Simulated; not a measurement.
# Amorphous HfO2: valence band and core levels, part 5 of 7

How wide do site differences make the core lines of amorphous HfO2? Spin–orbit coupling is left out of the bands throughout.

DFT, PBE, plane-wave PAW, scalar-relativistic; PAW set soft_1.

So far, gap on the k-mesh (eV): step 4 (dynamics at 1925 K) 2.84.

**6. Relaxation**

The quenched cell is relaxed to a local minimum.

The input, input.yaml:

```yaml
crystal:
  lattice:
    - [8.3517684792, 0.0, 0.0]
    - [0.0, 8.3517684792, 0.0]
    - [0.0, 0.0, 8.3517684792]
  atoms:
    - { symbol: Hf, position: [0.5036097155, 0.5054956694, 0.3664833967] }
    - { symbol: Hf, position: [0.4443841339, 0.9795300211, 0.5028760065] }
    - { symbol: Hf, position: [0.8690830508, 0.4832023898, 0.8337570471] }
    - { symbol: Hf, position: [0.7717582138, 0.9797469008, 0.866267672] }
    - { symbol: Hf, position: [0.7531260312, 0.7391525166, 0.5658427398] }
    - { symbol: Hf, position: [0.4020373755, 0.8471299376, 0.0913570135] }
    - { symbol: Hf, position: [1.1267452286, 0.4778468629, 0.5258929081] }
    - { symbol: Hf, position: [0.1669932897, 0.8100313871, 0.7914750142] }
    - { symbol: Hf, position: [0.1756491153, 0.5103807968, 0.1227176848] }
    - { symbol: Hf, position: [0.485626973, 0.4934603795, 0.8506400616] }
    - { symbol: Hf, position: [0.8502681308, 0.2867699892, 1.1703155687] }
    - { symbol: Hf, position: [0.7575413238, 0.2438769228, 0.5484358028] }
    - { symbol: Hf, position: [0.0436161962, 0.9486476404, 0.2683919281] }
    - { symbol: Hf, position: [0.1823461192, 0.2134166798, 0.8390240248] }
    - { symbol: O, position: [0.2817535528, 0.4217711167, 0.3379048542] }
    - { symbol: O, position: [0.7639000622, 1.232565292, 0.7916047102] }
    - { symbol: O, position: [0.0777750036, 0.6069323404, 0.8958587754] }
    - { symbol: O, position: [0.7834333834, 0.734005722, 0.8170785404] }
    - { symbol: O, position: [0.4324490805, 0.6119690143, 0.1571795196] }
    - { symbol: O, position: [0.1406894449, 0.7474848997, 0.1766190568] }
    - { symbol: O, position: [0.8992953575, 0.1359087031, 0.3804195279] }
    - { symbol: O, position: [0.2038076744, 0.689800824, 0.5890919758] }
    - { symbol: O, position: [0.6902270486, 0.9716487645, 0.61563689] }
    - { symbol: O, position: [0.8964766862, 1.0410324343, 0.0897456741] }
    - { symbol: O, position: [1.0246749465, 0.3276301737, -0.0056579373] }
    - { symbol: O, position: [0.610602937, 0.5109333388, 0.6448862755] }
    - { symbol: O, position: [0.3309370588, 0.3522811457, -0.0093456789] }
    - { symbol: O, position: [0.6971252386, 0.4385840834, 0.9968980551] }
    - { symbol: O, position: [0.5498855932, 0.7427354664, 0.4289892988] }
    - { symbol: O, position: [0.3838421545, 0.7128558604, 0.8722802734] }
    - { symbol: O, position: [1.2387502628, 0.9808836949, -0.0196325004] }
    - { symbol: O, position: [-0.1031337801, 0.5314840256, 0.5819699802] }
    - { symbol: O, position: [0.3005043031, 1.0275564384, 0.6807754487] }
    - { symbol: O, position: [0.6035011454, 0.9509166419, 0.0309953293] }
    - { symbol: O, position: [0.307362187, -0.0174529962, 0.3104129992] }
    - { symbol: O, position: [0.6998213045, 0.3981897912, 0.3235850392] }
    - { symbol: O, position: [-0.095983759, 0.8189570366, 0.3993990912] }
    - { symbol: O, position: [0.002193699, 0.4364924737, 0.2768470814] }
    - { symbol: O, position: [0.3173533161, 1.3950230066, 0.7112806344] }
    - { symbol: O, position: [0.5278074468, 0.1954396216, 0.4759827805] }
    - { symbol: O, position: [0.9990410027, 0.9842923233, 0.7833051882] }
    - { symbol: O, position: [1.0366835044, 0.2928015204, 0.6593690041] }
kpoints:
  mp_grid: { grid: [2, 2, 2] }
scf:
  occupations: { method: fermi_dirac, width: 0.03 }
  n_extra_bands: 29
hamiltonian:
  xc: pbe
  pseudopotentials: { kind: paw, paw: { folder: soft_1 } }
output:
  forces: true
relax:
  f_tol: 0.05
  max_steps: 60
```

On the command line:

```bash
$ dft run input.yaml --threads 8 --pin off --max-ram 23552MiB --backend cpu --events-out ev --progress --plain --runs-dir out
```

Numbers of over 12 decimals in the logs are rounded to 6 here.

What it wrote:

```text
[...]
Crystal: 42 atoms, lattice volume = 582.553 Å³
Basis set: ecut = 420 eV, 11363 PW (Γ), exchange–correlation on 120×120×120 points (8 copies of the dense FFT grid, shifted against one another)
Bands: 295, of which v1, the nominal top of the filled ones, is band 266 counted from 1 (265 counted from 0)
Symmetry: 1 space group operations
[...]
k-points: 8
[...]
SCF iter   1: F=—  HF=-236075.756744 eV  |F-HF|=—  |Δ(HF+E_count)|=         —  Δρ=8.49e-2  dr2=4.08e1  ethr=3.10e-3  ⟨swp⟩=6.0  Hψ=7667  notcnv=0  defer=45
[...]
SCF iter  11: F=-236063.300486 eV  HF=-236063.300483 eV  |F-HF|=3.14e-6  |Δ(HF+E_count)|=   1.45e-5  Δρ=4.53e-5  dr2=1.15e-5  ethr=8.47e-9  ⟨swp⟩=5.1  Hψ=9033  notcnv=0
SCF 1 converged in 11 iterations: F = -236063.300486 eV  dr2 = 1.15e-5
[...]
relax step   1: F+E_penalty+E_count = -236063.30048646 eV  Δ(F+E_penalty+E_count) = +0.000e0 eV  max|allowed force component| = 1.664e0 eV/Å  Δτ_max = 0.0000 Å  (11 SCF iters, dr2 threshold 6.25e-5 eV, accepted)
[...]
SCF iter   7: F=-236064.256115 eV  HF=-236064.256102 eV  |F-HF|=1.30e-5  |Δ(HF+E_count)|=   8.49e-5  Δρ=8.14e-5  dr2=5.70e-5  ethr=1.88e-8  ⟨swp⟩=5.4  Hψ=11882  notcnv=0
SCF 2 converged in 7 iterations: F = -236064.256115 eV  dr2 = 5.70e-5
relax step   2: F+E_penalty+E_count = -236064.25611529 eV  Δ(F+E_penalty+E_count) = -9.556e-1 eV  max|allowed force component| = 1.220e0 eV/Å  Δτ_max = 0.1828 Å  (7 SCF iters, dr2 threshold 1.00e-4 eV, accepted)
SCF iter   1: F=—  HF=-236065.151021 eV  |F-HF|=—  |Δ(HF+E_count)|=         —  Δρ=1.92e-2  dr2=1.18e0  ethr=2.89e-3  ⟨swp⟩=4.0  Hψ=5745  notcnv=0
[...]
SCF iter   7: F=-236064.870697 eV  HF=-236064.870686 eV  |F-HF|=1.15e-5  |Δ(HF+E_count)|=   7.88e-5  Δρ=4.30e-5  dr2=1.71e-5  ethr=1.75e-8  ⟨swp⟩=4.2  Hψ=11164  notcnv=0
SCF 3 converged in 7 iterations: F = -236064.870697 eV  dr2 = 1.71e-5
relax step   3: F+E_penalty+E_count = -236064.87069727 eV  Δ(F+E_penalty+E_count) = -6.146e-1 eV  max|allowed force component| = 3.751e-1 eV/Å  Δτ_max = 0.2000 Å  (7 SCF iters, dr2 threshold 9.31e-5 eV, accepted)
[...]
relax step   4: F+E_penalty+E_count = -236064.93626940 eV  Δ(F+E_penalty+E_count) = -6.557e-2 eV  max|allowed force component| = 1.408e-1 eV/Å  Δτ_max = 0.0739 Å  (7 SCF iters, dr2 threshold 1.33e-5 eV, accepted)
[...]
relax step   5: F+E_penalty+E_count = -236064.94598250 eV  Δ(F+E_penalty+E_count) = -9.713e-3 eV  max|allowed force component| = 5.711e-2 eV/Å  Δτ_max = 0.0398 Å  (9 SCF iters, accepted)
SCF iter   1: F=—  HF=-236064.950736 eV  |F-HF|=—  |Δ(HF+E_count)|=         —  Δρ=2.17e-3  dr2=1.40e-2  ethr=3.80e-5  ⟨swp⟩=3.0  Hψ=4674  notcnv=0  defer=187
[...]
SCF iter   8: F=-236064.947868 eV  HF=-236064.947868 eV  |F-HF|=1.16e-8  |Δ(HF+E_count)|=   1.65e-7  Δρ=3.74e-6  dr2=8.17e-8  ethr=1.88e-11  ⟨swp⟩=5.9  Hψ=10775  notcnv=0
SCF 6 converged in 8 iterations: F = -236064.947868 eV  dr2 = 8.17e-8
relax step   6: F+E_penalty+E_count = -236064.94786843 eV  Δ(F+E_penalty+E_count) = -1.886e-3 eV  max|allowed force component| = 2.339e-2 eV/Å  Δτ_max = 0.0316 Å  (8 SCF iters, accepted)
SCF converged after 8 iterations
Free energy (F): -236064.947868 eV
[...]
Internal energy: -236064.947868 eV  (E = F + TS)
E sigma→0 (E₀):  -236064.947868 eV
Fermi energy:    11.757293 eV
[...]
--- Forces (eV/Å), atoms counted from 1 ---
  atom   1  Hf     0.01510346     0.01453257     0.00841637
  atom   2  Hf    -0.00415685    -0.00072967    -0.01439143
  atom   3  Hf    -0.00189681     0.01499190    -0.00372923
  atom   4  Hf    -0.00490230    -0.01222813     0.00838762
  atom   5  Hf     0.01630297    -0.01293149    -0.00242333
  atom   6  Hf    -0.00109934     0.00441889     0.00282573
  atom   7  Hf    -0.01562408     0.01128735    -0.00819396
  atom   8  Hf     0.01101524     0.00199798    -0.00250571
  atom   9  Hf     0.00116848    -0.00982527     0.01777665
  atom  10  Hf     0.01536138     0.00483722     0.00439266
  atom  11  Hf    -0.00565696     0.00324577    -0.00329040
  atom  12  Hf     0.00177426    -0.00708012    -0.00604219
  atom  13  Hf    -0.00242586    -0.00187402     0.00964016
  atom  14  Hf    -0.00606474    -0.00424519     0.00802385
  atom  15  O     -0.00429530    -0.00879422    -0.01394449
  atom  16  O     -0.00679054    -0.00034517     0.00925045
  atom  17  O     -0.00818487    -0.00297446    -0.00371690
  atom  18  O      0.00099127    -0.00025577     0.00583918
  atom  19  O      0.00379454    -0.00264093    -0.00267411
  atom  20  O     -0.00592755    -0.00301581     0.00804917
  atom  21  O     -0.00384671    -0.00458620    -0.00040059
  atom  22  O     -0.00062492    -0.00130128     0.00035329
  atom  23  O     -0.00735202    -0.00651429    -0.00255951
  atom  24  O     -0.00140968    -0.00393407    -0.00552179
  atom  25  O      0.00367916    -0.00079712     0.00593923
  atom  26  O      0.00173457    -0.00454322     0.00949654
  atom  27  O      0.00270347    -0.00399798     0.00140129
  atom  28  O     -0.00352499    -0.00071740    -0.02338548
  atom  29  O      0.00266239     0.00254656     0.00906255
  atom  30  O      0.00146138     0.00384756    -0.01123261
  atom  31  O      0.00103248     0.01115255    -0.00737751
  atom  32  O     -0.00102471     0.00093548     0.01027105
  atom  33  O     -0.00615588    -0.00344796     0.00429055
  atom  34  O      0.00213743    -0.00000870    -0.00269590
  atom  35  O      0.00066992    -0.00253454     0.00438159
  atom  36  O     -0.00253206     0.00294584    -0.00261676
  atom  37  O      0.00325127     0.00785333    -0.00793092
  atom  38  O      0.00430862     0.00951133     0.00664748
  atom  39  O      0.00032478    -0.00443363    -0.00042105
  atom  40  O     -0.00206417     0.00737570     0.00219410
  atom  41  O      0.00420275    -0.00306592    -0.00767131
  atom  42  O      0.00173771     0.00522456    -0.00388643
  max |Σ_I F_I| component: 1.43e-4 eV/Å
--- Relaxed structure (6 steps of the walk, 6 accepted, 0 SCFs on fresh bases) ---
  F+E_penalty+E_count = -236064.94786843 eV   max|allowed force component| = 2.339e-2 eV/Å
  atoms:
    - { symbol: Hf, position: [0.496666, 0.501835, 0.394832] }
    - { symbol: Hf, position: [0.445633, 0.984685, 0.496957] }
    - { symbol: Hf, position: [0.879782, 0.476734, 0.827055] }
    - { symbol: Hf, position: [0.776568, 0.985471, 0.877158] }
    - { symbol: Hf, position: [0.755621, 0.739505, 0.564150] }
    - { symbol: Hf, position: [0.397596, 0.851001, 0.102288] }
    - { symbol: Hf, position: [1.130964, 0.466805, 0.530585] }
    - { symbol: Hf, position: [0.177983, 0.809146, 0.785097] }
    - { symbol: Hf, position: [0.186272, 0.511698, 0.122081] }
    - { symbol: Hf, position: [0.486610, 0.484578, 0.857907] }
    - { symbol: Hf, position: [0.856137, 0.299375, 1.177951] }
    - { symbol: Hf, position: [0.751092, 0.226499, 0.551186] }
    - { symbol: Hf, position: [0.040894, 0.943632, 0.260083] }
    - { symbol: Hf, position: [0.189293, 0.197909, 0.828558] }
    - { symbol: O, position: [0.282638, 0.407686, 0.348072] }
    - { symbol: O, position: [0.741722, 1.220070, 0.795215] }
    - { symbol: O, position: [0.074057, 0.608741, 0.887038] }
    - { symbol: O, position: [0.774858, 0.738835, 0.807481] }
    - { symbol: O, position: [0.426889, 0.609560, 0.177014] }
    - { symbol: O, position: [0.139383, 0.750713, 0.153361] }
    - { symbol: O, position: [0.912232, 0.158674, 0.377990] }
    - { symbol: O, position: [0.212599, 0.686947, 0.577248] }
    - { symbol: O, position: [0.686798, 0.981582, 0.613067] }
    - { symbol: O, position: [0.900006, 1.052073, 0.090403] }
    - { symbol: O, position: [1.020941, 0.331846, -0.00926961] }
    - { symbol: O, position: [0.606285, 0.498189, 0.637258] }
    - { symbol: O, position: [0.332078, 0.346887, -0.012709] }
    - { symbol: O, position: [0.699826, 0.451174, 0.992322] }
    - { symbol: O, position: [0.542241, 0.750168, 0.442600] }
    - { symbol: O, position: [0.389970, 0.704751, 0.882761] }
    - { symbol: O, position: [1.252660, 0.992035, -0.031046] }
    - { symbol: O, position: [-0.098372, 0.543580, 0.585515] }
    - { symbol: O, position: [0.297122, 1.018469, 0.670234] }
    - { symbol: O, position: [0.598149, 0.949312, 0.039541] }
    - { symbol: O, position: [0.296452, -0.023729, 0.305890] }
    - { symbol: O, position: [0.698203, 0.400303, 0.330930] }
    - { symbol: O, position: [-0.089037, 0.823140, 0.404974] }
    - { symbol: O, position: [0.00673768, 0.458015, 0.276040] }
    - { symbol: O, position: [0.310990, 1.375757, 0.690711] }
    - { symbol: O, position: [0.525774, 0.202678, 0.467741] }
    - { symbol: O, position: [1.005460, 0.979684, 0.785254] }
    - { symbol: O, position: [1.015790, 0.295395, 0.675431] }
```

Elapsed: 1.9 min, on 8 threads of Arm Neoverse V1, shared host; peak memory 5.6 GiB; 15 min of CPU time.

Step by step:

```
step  energy less that of the first step (eV)  largest force component (eV/Å)
   1                                   0.0000                          1.6636
   2                                  -0.9556                          1.2203
   3                                  -1.5702                          0.3751
   4                                  -1.6358                          0.1408
   5                                  -1.6455                          0.0571
   6                                  -1.6474                          0.0234
```

The atoms that moved most (Å):

```csv
atom,dx,dy,dz,length
Hf1,-0.058,-0.031,0.237,0.246
O39,-0.053,-0.161,-0.172,0.241
O42,-0.174,0.022,0.134,0.221
O21,0.108,0.190,-0.020,0.220
O16,-0.185,-0.104,0.030,0.215
O20,-0.011,0.027,-0.194,0.196
O38,0.038,0.180,-0.007,0.184
O31,0.116,0.093,-0.095,0.177
```

This step gave:

```
free energy       : -236064.9479 eV
Fermi energy      : 11.76 eV
gap by band count : 3.887 eV
```

The relaxation ends 39 meV an atom lower, with a largest force component of 0.023 eV/Å.

[end of part 5 of 7]

[Logs are printed without paths, hosts, clocks, repeated set-up lines and the standing remarks that a program may print on its own settings, such as how far it seeks lower states.]

[Hosts, paths, dates, database ids (printed as entryN), source tags and the programs' standing remarks are cut or masked in the printed files.]

[Maps of the electrostatic potential energy from the program leave out the sawtooth potential of an applied field or a dipole correction, so their vacuum need not be flat; work functions include it.]
